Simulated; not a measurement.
Some values are withheld and marked by numbers in brackets.

## The 1T-HfTe2 bilayer (AA) under a gate

The cell holds 6 atoms: 4 Te and 2 Hf. Its edges and angles: a = 3.896 Å, b = 3.896 Å, c = 51.117 Å, α = 90.0°, β = 90.0°, γ = 120.0°. Regions: layer 1: 1T-HfTe2, 3 atoms (2 Te and 1 Hf); layer 2: 1T-HfTe2, 3 atoms (2 Te and 1 Hf). Vacuum lies along c.

```xyz
6
Lattice="3.8957 0.0000 0.0000 -1.9479 3.3738 0.0000 0.0000 0.0000 51.1166" Properties=species:S:1:pos:R:3
Te    1.9479    1.1246   20.4500
Hf    0.0000    0.0000   22.2510
Te    0.0000    2.2492   24.0401
Te    1.9479    1.1246   27.0764
Hf    0.0000    0.0000   28.8656
Te    0.0000    2.2492   30.6666
```

| Property | Result |
| --- | --- |
| method | plane-wave DFT, PBE-D3(BJ), built-in PAW (and 1 further level or step) |
| program | unnamed code |
| settings of one run | cutoff 420 eV, 42×42×1 k-mesh, Fermi-Dirac occupations, smearing width 0.02585 eV, 2 layers, stack 1T-HfTe2 bilayer (AA), gates one, above, added electrons 0, PAW set soft 2, distance from the layer to a gate 5 Å |
| cost | 12 runs, 57 min in all on 8 threads of Arm Neoverse V2, shared host (the runs of this entry) |
| notes | The program’s warnings: xc potential rough in thin density. The main runs have no spin polarisation; a magnetic state could lie lower and would change these results. Spin-orbit coupling is left out, which matters for the bands of elements this heavy. |
| gap with uncharged gates | none |
| gate voltage at 10×10¹³ holes per cm² | [1] |
| gate voltage at 10×10¹³ electrons per cm² | +6.70 V |
| total capacitance near 8×10¹³ holes per cm² | 2.22 µF/cm² |

Q: Give the missing entries.

[1] gate voltage at 10×10¹³ holes per cm² (1T-HfTe2 bilayer, AA): -7.12 V. Putting 10×10¹³ holes per cm² on the layer takes -7.12 V on the gate; how far the Fermi level moves against the bands is taken for single layers without spin and with an even electron count alone.

[Logs are printed without paths, hosts, clocks, repeated set-up lines and the standing remarks that a program may print on its own settings, such as how far it seeks lower states.]

[Hosts, paths, dates, database ids (printed as entryN), source tags and the programs' standing remarks are cut or masked in the printed files.]

[Maps of the electrostatic potential energy from the program leave out the sawtooth potential of an applied field or a dipole correction, so their vacuum need not be flat; planar profiles and work functions include it.]
